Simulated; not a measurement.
# KMnF3 (cubic perovskite) (Pm-3m): how robust is the cRPA U?

Wanted: the sensitivity and cost of U and J for KMnF3 (cubic perovskite) (Pm-3m).

Method: constrained RPA on LDA, plane waves, PAW.

The structure was built from a prototype and need not be the compound's stable phase.

## 1. Set-up

Symmetry: Pm-3m, No. 221, cubic system. The conventional cell has a = 3.869 Å, b = 3.869 Å, c = 3.869 Å, α = 90.00°, β = 90.00°, γ = 90.00°. Nearest to K lie 12 F at 2.74 Å. Mn has 6 F at 1.93 Å nearest. Nearest to F lie 2 Mn at 1.93 Å and 4 K at 2.74 Å. Farther neighbours and most contacts between anions are not listed.

The structure was relaxed with LDA. The structure type comes from a generator and need not be one that this composition takes. The structure was generated from a model, not taken from a measurement. The runs that relaxed it are not among those shown. The program's search for lower electronic states was switched off, so nothing shows that the state found is the lowest. The default PAW set here is soft_2. Its files were made with PBE.

## 2. Base: Mn d, bands v3 to c2, 4×4×4 mesh, medium accuracy

Constrained RPA screens the interaction with every transition except those inside the target bands, which a later many-body model would treat itself.

Contents of input.yaml:

```yaml
crystal:
  lattice:
    - [0.0, -3.86870287, 0.0]
    - [0.0, 0.0, 3.86870287]
    - [-3.86870287, 0.0, 0.0]
  atoms:
    - { symbol: K, position: [0.0, 0.0, 0.0] }
    - { symbol: Mn, position: [0.5, 0.5, 0.5] }
    - { symbol: F, position: [0.5, 0.5, 0.0] }
    - { symbol: F, position: [0.5, 0.0, 0.5] }
    - { symbol: F, position: [0.0, 0.5, 0.5] }
kpoints:
  mp_grid: { grid: [8, 8, 8] }
hamiltonian:
  xc: lda
scf:
  occupations: { method: gaussian, width: 0.08 }
  n_extra_bands: 19
  max_iter: 150
  lower_state_search: "off"
output:
  crpa:
    kmesh: [4, 4, 4]
    target_bands: [v3, c2]
    projections: [{ species: Mn, l: d, shell: 3 }]
  local_orbitals:
    kmesh: [8, 8, 8]
    orbitals: [{ species: Mn, l: d, shell: 3 }]
    window: { bands: [v3, c2] }
    seedname: lo
```

Run with:

```
dft run input.yaml --threads 4 --pin off --max-ram 9216MiB --backend cpu --events-out ev --progress --plain --runs-dir out
```

Numbers of over 12 decimals in the logs are rounded to 6 here.

The log of the run:

```text
scf.n_extra_bands = 19 over 23 filled bands (N_el = 45.0): the run solves 42 bands
Engine: dft, aarch64-unknown-linux-gnu
Pseudopotentials: kind: paw
Pseudopotential: K, paw, valence charge 9, recommended cutoff 420 eV (normal), K.paw
Pseudopotential: Mn, paw, valence charge 15, recommended cutoff 420 eV (normal), Mn.paw
Pseudopotential: F, paw, valence charge 7, recommended cutoff 420 eV (normal), F.paw
Functional definition: SPW92
  exchange = slater_x
  correlation = pw_c
Crystal: 5 atoms, lattice volume = 57.902 Å³
Basis set: ecut = 420 eV, 1141 PW (Γ)
Bands: 42, of which v1, the nominal top of the filled ones, is band 23 counted from 1 (22 counted from 0)
Symmetry: 48 space group operations
Space group: Pm-3m (ITA 221), of the structure as read, at distance tolerance 3.9e-5 Å
k-points: 35 of 512
Non-local potential: K, projectors of the file, l = 0: 3, l = 1: 2, l = 2: 2
Non-local potential: Mn, projectors of the file, l = 0: 3, l = 1: 2, l = 2: 3, l = 3: 1
Non-local potential: F, projectors of the file, l = 0: 2, l = 1: 2, l = 2: 1
PAW form: soft (Blöchl's): semilocal exchange-correlation on the pseudo side does not see the compensation charge
PAW frozen core: K, regenerated for the run's functional, and the local potential with it (the file was generated under x = pbe(κ = 0.804, μ = 0.219515), c = pbe(β = 0.066725))
PAW frozen core: Mn, regenerated for the run's functional, and the local potential with it (the file was generated under x = pbe(κ = 0.804, μ = 0.219515), c = pbe(β = 0.066725))
PAW frozen core: F, regenerated for the run's functional, and the local potential with it (the file was generated under x = pbe(κ = 0.804, μ = 0.219515), c = pbe(β = 0.066725))
PAW one-centre angular grid: K, 110 points (default); XC on 64 Gauss nodes
PAW one-centre angular grid: Mn, 590 points (default); XC on 64 Gauss nodes
PAW one-centre angular grid: F, 110 points (default); XC on 64 Gauss nodes
Initial density: superposition of atomic densities (neutral atoms: chi_scale 0, normalization atom), corrected by the library's trained network
Initial wavefunctions: pseudopotential atomic-orbital guess
Functional: x = slater, c = lda
SCF iter   1: F=—  HF=-7720.915929 eV  |F-HF|=—  |Δ(HF+E_count)|=         —  Δρ=2.25e-2  dr2=1.82e-1  ethr=1.77e-3  ⟨swp⟩=5.2  Hψ=6272  notcnv=0  defer=288
preconditioner: auto → LDOS  [metal: Δε(μ)=0.075 eV  Ē_g=21.123 eV  σ=0.080 eV  W_gap=0.41  n_scr=18 (ndim 8)  ℏωp=28.9 eV  f_vac=0.044  D(μ)=5.65/eV (n_scr^D=80)  β→1.0]
SCF iter   2: F=—  HF=-7720.895077 eV  |F-HF|=—  |Δ(HF+E_count)|=   2.09e-2  Δρ=1.93e-2  dr2=1.05e-1  ethr=4.05e-4  ⟨swp⟩=2.5  Hψ=2733  notcnv=0  defer=393
[...]
NSCF: frozen V_eff on 38 k-points
NSCF: frozen V_eff on 10 k-points
[...]
cRPA screening: q 1/64
cRPA screening: q 2/64
cRPA screening: q 8/64 (q-point 3)
cRPA screening: q 11/64 (q-point 6)
cRPA screening: q 23/64 (q-point 7)
cRPA screening: q 35/64 (q-point 11)
cRPA screening: q 38/64 (q-point 22)
cRPA screening: q 46/64 (q-point 23)
cRPA screening: q 58/64 (q-point 27)
cRPA screening: q 64/64 (q-point 43)
SCF converged after 8 iterations
Free energy (F): -7720.856774 eV
Harris-Foulkes:  -7720.856775 eV  (|F-HF|=8.40e-9)
Internal energy: -7720.838569 eV  (E = F + TS)
E sigma→0 (E₀):  -7720.847672 eV
Entropy (-TS):   -0.018206 eV (-3.641 meV/atom)
Fermi energy:    10.396928 eV
--- Per-component energies (eV) ---
  E_band       = -417.650666
  E_kinetic    = 1180.295575
  E_local      = -4514.866605  (includes V_loc(G=0)·N_el)
  E_nonlocal   = 495.138738
  E_hartree    = 1784.530241
  E_xc         = -480.237851
  E_vxc        = -612.217496  (∫ρ·V_xc dr)
  E_paw        = -2550.746825  (= ΣΔE_a)
  E_vpaw       = -535.067687  (= ΣTr[D̂ρ^β])
  E_aug_tail   = 0.005986  (compensation charges beyond the density's cutoff)
  E_ewald      = -3635.939036
  E_core_change = 0.981208  (= ΣΔE_core)
  E_smearing   = -0.018206  (= −TS)
  E_closure    = 0.000000  (closes the sum)
  Σ components = -7720.856774   (vs F -7720.856774, Δ=0.00e0)
--- Band table (eV; the first three rows and the last of 35) ---
  k-point 0: bands = [... 19 lower, 4.0108, 9.3185, 9.3185, 9.3185, 10.3248, 10.3248, 12.4916, 14.7240, ... 15 higher]
  k-point 1: bands = [... 19 lower, 3.9621, 9.3284, 9.4486, 9.4486, 10.3268, 10.5540, 12.7904, 14.8798, ... 15 higher]
  k-point 2: bands = [... 19 lower, 3.8655, 9.3525, 9.7546, 9.7546, 10.3311, 11.0116, 13.5961, 15.2685, ... 15 higher]
  k-point 34: bands = [... 19 lower, 4.4018, 10.6896, 10.6896, 10.6896, 12.7836, 12.7836, 15.4183, 15.4183, ... 15 higher]
--- cRPA (band scheme, projected local orbitals): target bands 21..25 (1-based), 5 Wannier function(s), 4×4×4 mesh, 50 bands' worth read of 55 solved, ecut_chi 136.0 eV, v(q+G=0) probe_charge, pair densities all_electron ---
  bands read: the sum over 50 bands ends inside a degenerate multiplet in 7 slots, whose members it reads at an even weight; the widest, k=42: bands 49 to 51 (counted from 1) at 2/3 each
  χ-basis size per q: N_G = 203..228
  window electrons = 5.0000, filled by tetrahedron_uncorrected; constrained ε̄⁻¹(q = 0, 0) head = 0.381631; min gauge Gram eig = 0.7343
  Kanamori averages over each shell's own Wannier functions (sites counted from 0, functions from 1):
    Site 1, 3D, 5 of 5 d orbitals (Wannier functions 1, 2, 3, 4, 5; wannier90's mr 1, 2, 3, 4, 5):
      screened: U = 7.0058 eV, U' = 5.8804 eV, J = 0.5703 eV
      screened d-shell averages: U_bar = F0 = 6.1055 eV, J_bar = 0.7954 eV
      screened, to within: U = 1.7e-2 eV, U' = 1.7e-2 eV, J = 1.1e-3 eV
      screened d-shell averages, to within: U_bar = 1.6e-2 eV, J_bar = 1.5e-3 eV
      bare: V = 20.5145 eV, V' = 19.0878 eV, J = 0.6937 eV
      bare d-shell averages: V_bar = F0 = 19.3731 eV, J_bar = 0.9790 eV
  Hermiticity witness max|P − P†| over intra, direct and exchange elements: 1.07e-14 eV (screened), 3.76e-19 eV (bare)
  Reality witness max|Im| over intra, direct and exchange elements: 1.58e-18 eV (screened), 1.68e-18 eV (bare)
```

Run time: 51 s. Hardware: 4 threads of Arm Neoverse V2, shared host; peak memory 0.55 GiB; 3.2 min of CPU time.

Numbers from this step:

```
U                                                 : 7.006 eV
U prime (inter-orbital)                           : 5.880 eV
J                                                 : 0.5703 eV
bare V                                            : 20.51 eV
bare J                                            : 0.6937 eV
stated bound on U                                 : 0.01683 eV
U over bare V                                     : 0.3415
electrons in the window                           : 5.000
head of the constrained inverse dielectric matrix : 0.3816
least eigenvalue of the projection's overlap      : 0.7343
target functions                                  : 5
bands in the sums                                 : 50
r.m.s. miss of the model bands                    : 3.48e-5 eV
width of the target bands                         : 3.465 eV
weight of the projected orbitals in the window    : 0.8820
```

On the Mn d shell, screening brings the on-site interaction from 20.5 eV down to U = 7.01 eV.

## 3. Changed: 6×6×6 mesh

Changes to input.yaml since step 2:

```diff
@@ -22,9 +22,4 @@
   crpa:
-    kmesh: [4, 4, 4]
+    kmesh: [6, 6, 6]
     target_bands: [v3, c2]
     projections: [{ species: Mn, l: d, shell: 3 }]
-  local_orbitals:
-    kmesh: [8, 8, 8]
-    orbitals: [{ species: Mn, l: d, shell: 3 }]
-    window: { bands: [v3, c2] }
-    seedname: lo
```

The log of the run:

```text
[...]
Crystal: 5 atoms, lattice volume = 57.902 Å³
Basis set: ecut = 420 eV, 1141 PW (Γ)
Bands: 42, of which v1, the nominal top of the filled ones, is band 23 counted from 1 (22 counted from 0)
Symmetry: 48 space group operations
[...]
k-points: 35 of 512
[...]
SCF iter   1: F=—  HF=-7720.915929 eV  |F-HF|=—  |Δ(HF+E_count)|=         —  Δρ=2.25e-2  dr2=1.82e-1  ethr=1.77e-3  ⟨swp⟩=5.2  Hψ=6272  notcnv=0  defer=288
[...]
SCF iter   8: F=-7720.856774 eV  HF=-7720.856775 eV  |F-HF|=8.40e-9  |Δ(HF+E_count)|=   4.41e-8  Δρ=6.96e-6  dr2=1.52e-8  ethr=2.22e-10  ⟨swp⟩=9.7  Hψ=7050  notcnv=0
SCF 1 converged in 8 iterations: F = -7720.856774 eV  dr2 = 1.52e-8
[...]
NSCF: frozen V_eff on 20 k-points
[...]
cRPA screening: q 1/216
cRPA screening: q 2/216
cRPA screening: q 8/216 (q-point 3)
cRPA screening: q 14/216 (q-point 4)
cRPA screening: q 17/216 (q-point 8)
[...]
E sigma→0 (E₀):  -7720.847672 eV
Entropy (-TS):   -0.018206 eV (-3.641 meV/atom)
Fermi energy:    10.396928 eV
[...]
--- Band table (eV; the first three rows and the last of 35) ---
  k-point 0: bands = [... 19 lower, 4.0108, 9.3185, 9.3185, 9.3185, 10.3248, 10.3248, 12.4916, 14.7240, ... 15 higher]
  k-point 1: bands = [... 19 lower, 3.9621, 9.3284, 9.4486, 9.4486, 10.3268, 10.5540, 12.7904, 14.8798, ... 15 higher]
  k-point 2: bands = [... 19 lower, 3.8655, 9.3525, 9.7546, 9.7546, 10.3311, 11.0116, 13.5961, 15.2685, ... 15 higher]
  k-point 34: bands = [... 19 lower, 4.4018, 10.6896, 10.6896, 10.6896, 12.7836, 12.7836, 15.4183, 15.4183, ... 15 higher]
[...]
χ-basis size per q: N_G = 196..228
[...]
screened: U = 7.0047 eV, U' = 5.8792 eV, J = 0.5702 eV
      screened d-shell averages: U_bar = F0 = 6.1043 eV, J_bar = 0.7953 eV
      screened, to within: U = 1.7e-2 eV, U' = 1.7e-2 eV, J = 9.5e-4 eV
      screened d-shell averages, to within: U_bar = 1.5e-2 eV, J_bar = 1.4e-3 eV
      bare: V = 20.4998 eV, V' = 19.0734 eV, J = 0.6935 eV
      bare d-shell averages: V_bar = F0 = 19.3587 eV, J_bar = 0.9788 eV
[...]
[key lines of the parts left out:]
SCF converged after 8 iterations
Free energy (F): -7720.856774 eV
```

It took 5.2 min on 4 threads; peak memory 0.76 GiB.

This step gave:

* U: 7.005 eV
* U prime (inter-orbital): 5.879 eV
* J: 0.5702 eV
* bare V: 20.50 eV
* bare J: 0.6935 eV
* stated bound on U: 0.01620 eV
* U over bare V: 0.3417
* electrons in the window: 5.000
* head of the constrained inverse dielectric matrix: 0.3831
* least eigenvalue of the projection's overlap: 0.7343
* target functions: 5
* bands in the sums: 50
* width of the target bands: 3.465 eV
* weight of the projected orbitals in the window: 0.8820

On the Mn d shell, screening brings the on-site interaction from 20.5 eV down to U = 7.00 eV.

## 4. Changed: 2×2×2 mesh

Changes to input.yaml since step 3:

```diff
@@ -22,3 +22,3 @@
   crpa:
-    kmesh: [6, 6, 6]
+    kmesh: [2, 2, 2]
     target_bands: [v3, c2]
```

The log of the run:

```text
[...]
Crystal: 5 atoms, lattice volume = 57.902 Å³
Basis set: ecut = 420 eV, 1141 PW (Γ)
Bands: 42, of which v1, the nominal top of the filled ones, is band 23 counted from 1 (22 counted from 0)
Symmetry: 48 space group operations
[...]
k-points: 35 of 512
[...]
χ-basis size per q: N_G = 203..228
[...]
screened: U = 7.3944 eV, U' = 6.2503 eV, J = 0.5766 eV
      screened d-shell averages: U_bar = F0 = 6.4791 eV, J_bar = 0.8054 eV
      screened, to within: U = 1.2e-2 eV, U' = 1.2e-2 eV, J = 8.9e-4 eV
      screened d-shell averages, to within: U_bar = 1.1e-2 eV, J_bar = 1.3e-3 eV
      bare: V = 20.7752 eV, V' = 19.3363 eV, J = 0.7006 eV
      bare d-shell averages: V_bar = F0 = 19.6241 eV, J_bar = 0.9884 eV
[...]
[key lines of the parts left out:]
SCF converged after 8 iterations
Free energy (F): -7720.856774 eV
Fermi energy:    10.396928 eV
```

Run time: 6.8 s. Hardware: 4 threads; peak memory 0.46 GiB.

This step gave:

```
U                                                 : 7.394 eV
U prime (inter-orbital)                           : 6.250 eV
J                                                 : 0.5766 eV
bare V                                            : 20.78 eV
bare J                                            : 0.7006 eV
stated bound on U                                 : 0.01187 eV
U over bare V                                     : 0.3559
electrons in the window                           : 5.000
head of the constrained inverse dielectric matrix : 0.3626
least eigenvalue of the projection's overlap      : 0.7343
target functions                                  : 5
bands in the sums                                 : 50
width of the target bands                         : 3.465 eV
weight of the projected orbitals in the window    : 0.8820
```

On the Mn d shell, screening brings the on-site interaction from 20.8 eV down to U = 7.39 eV.

## 5. Changed: sums over states

Changes to input.yaml since step 4:

```diff
@@ -22,4 +22,7 @@
   crpa:
-    kmesh: [2, 2, 2]
+    kmesh: [4, 4, 4]
     target_bands: [v3, c2]
     projections: [{ species: Mn, l: d, shell: 3 }]
+    accuracy: sum_over_states
+    n_empty_bands: 92
+    ecut_chi: 136
```

The log of the run:

```text
[...]
Crystal: 5 atoms, lattice volume = 57.902 Å³
Basis set: ecut = 420 eV, 1141 PW (Γ)
Bands: 42, of which v1, the nominal top of the filled ones, is band 23 counted from 1 (22 counted from 0)
Symmetry: 48 space group operations
[...]
k-points: 35 of 512
[...]
χ-basis size per q: N_G = 203..228
[...]
U and J over all bands: no bound (output.crpa.accuracy: sum_over_states); those below are of the sums over the bands read on the sphere of ecut_chi, with what the atoms add
[...]
screened: U = 7.0837 eV, U' = 5.8634 eV, J = 0.5997 eV
      screened d-shell averages: U_bar = F0 = 6.1075 eV, J_bar = 0.8437 eV
      bare: V = 20.5145 eV, V' = 19.0878 eV, J = 0.6937 eV
      bare d-shell averages: V_bar = F0 = 19.3731 eV, J_bar = 0.9790 eV
[...]
[key lines of the parts left out:]
SCF converged after 8 iterations
Free energy (F): -7720.856774 eV
Fermi energy:    10.396928 eV
```

Run time: 7.5 s. Hardware: 4 threads; peak memory 0.58 GiB; 27 s of CPU time.

This variant gives U = 7.08 eV against 7.01 eV. It is a finite sum over empty states with no bound on its error and stays out of the table below.

## 6. Changed: smooth pair densities

Changes to input.yaml since step 5:

```diff
@@ -25,4 +25,2 @@
     projections: [{ species: Mn, l: d, shell: 3 }]
-    accuracy: sum_over_states
-    n_empty_bands: 92
-    ecut_chi: 136
+    pair_densities: pseudo
```

The log of the run:

```text
[...]
Crystal: 5 atoms, lattice volume = 57.902 Å³
Basis set: ecut = 420 eV, 1141 PW (Γ)
Bands: 42, of which v1, the nominal top of the filled ones, is band 23 counted from 1 (22 counted from 0)
Symmetry: 48 space group operations
[...]
k-points: 35 of 512
[...]
screened, to within: U = 2.2e-3 eV, U' = 2.2e-3 eV, J = 1.9e-4 eV
      screened d-shell averages, to within: U_bar = 1.9e-3 eV, J_bar = 2.5e-4 eV
      screened, sum over states alone: U = 7.6106 eV, U' = 6.2511 eV, J = 0.6688 eV
      screened d-shell averages, sum over states alone: U_bar = F0 = 6.5230 eV, J_bar = 0.9407 eV
      bare: V = 20.5145 eV, V' = 19.0878 eV, J = 0.6937 eV
      bare d-shell averages: V_bar = F0 = 19.3731 eV, J_bar = 0.9790 eV
[...]
[key lines of the parts left out:]
SCF converged after 8 iterations
Free energy (F): -7720.856774 eV
Fermi energy:    10.396928 eV
```

Wall time 70 s (4 threads); peak memory 0.49 GiB.

This step gave:

```
U                                                 : 7.054 eV
U prime (inter-orbital)                           : 5.880 eV
J                                                 : 0.5969 eV
bare V                                            : 20.51 eV
bare J                                            : 0.6937 eV
stated bound on U                                 : 0.002134 eV
U over bare V                                     : 0.3439
electrons in the window                           : 5.000
head of the constrained inverse dielectric matrix : 0.3819
least eigenvalue of the projection's overlap      : 0.7343
target functions                                  : 5
bands in the sums                                 : 50
width of the target bands                         : 3.465 eV
weight of the projected orbitals in the window    : 0.8820
```

On the Mn d shell, screening brings the on-site interaction from 20.5 eV down to U = 7.05 eV.

## 7. Changed: more bands than orbitals

Changes to input.yaml since step 6:

```diff
@@ -23,4 +23,3 @@
     kmesh: [4, 4, 4]
-    target_bands: [v3, c2]
+    target_bands: [v3, c3]
     projections: [{ species: Mn, l: d, shell: 3 }]
-    pair_densities: pseudo
```

The log of the run:

```text
Error: invalid value for `output.crpa.projections`: 5 orbital(s) selected but the target window spans 6 band(s); name one orbital per band of it
```

It took 0.09 s on 4 threads; peak memory 0.083 GiB.

The program refused the input before any cycle.

The program's message: “Error: invalid value for `output.crpa.projections`: 5 orbital(s) selected but the target window spans 6 band(s); name one orbital per band of it”

The fault put into this input: more bands than orbitals.

[end of part 1 of 2]

[Paths, hosts, dates, memory and timing lines, banners, echoed tables and standing remarks are left out of the program output.]

[Logs are printed without paths, hosts, clocks, repeated set-up lines and the standing remarks that a program may print on its own settings, such as how far it seeks lower states.]

[Runs of the session that timed out or met a known fault of the program may be left out.]

[Hosts, paths, dates, database ids (printed as entryN), source tags and the programs' standing remarks are cut or masked in the printed files.]
